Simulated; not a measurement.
Computed results, one entry a study. Some values are withheld and marked by numbers in brackets.

## GeCl2 (model cell, started as CdI2 type): phonons and vibrational spectra

It takes space group P-3m1 (No. 164, trigonal). The conventional cell has a = 3.852 Å, b = 3.852 Å, c = 6.294 Å, α = 90.00°, β = 90.00°, γ = 120.00°. Nearest to Ge lie 6 Cl at 2.66 Å. Cl has 3 Ge at 2.66 Å nearest. Farther neighbours and most contacts between anions are not listed.

* method: DFT PBEsol, scalar-relativistic, plane waves, PAW
* program: unnamed code
* settings of one run: cutoff 420 eV, 9×9×4 k-mesh, 3×3×2 q-mesh, fixed occupations
* cost: 5 runs, 7.5 min in all on 4 threads of Arm Neoverse V1, shared host (the runs of this entry)
* notes: The structure was built from a prototype and need not be the compound’s stable phase. The program’s warnings: phonon interpolation lacks quadrupole term, rigid motions above zero and vibrations at or below zero. The program warns that the interpolation holds no quadrupole term, so branches close to Γ can be off in this crystal. The starting cell was built on a prototype and not taken from a measurement, so the phase need not exist. These are harmonic frequencies at zero temperature: anharmonic shifts, linewidths and thermal expansion are left out.
* space group after relaxation (within 0.01 Å): P-3m1
* volume per atom: 27.0 Å³
* gap on the k-mesh: 2.35 eV
* highest optical mode at the zone centre (no LO-TO term): [1]
* top of the zone-centre spectrum with the field: 259 cm⁻¹
* lowest optical zone-centre mode: 51.6 cm⁻¹
* mean high-frequency dielectric constant: 4.47
* mean static dielectric constant: 81.2
* largest Born charge (third of the trace): 3.28 e
* lowest mode on the q mesh (acoustic modes at Γ apart): -79.9 cm⁻¹
* highest frequency on the path or at a solved wavevector: 259 cm⁻¹
* imaginary modes on the 3×3×2 q mesh: yes

Q: Give the missing entries.

[1] highest optical mode at the zone centre (no LO-TO term) (GeCl2 (model cell, started as CdI2 type)): 239 cm⁻¹. Without the field, the optical modes at Γ span 52 to 239 cm⁻¹.

[Hosts, paths, dates, database ids (printed as entryN), source tags and the programs' standing remarks are cut or masked in the printed files.]
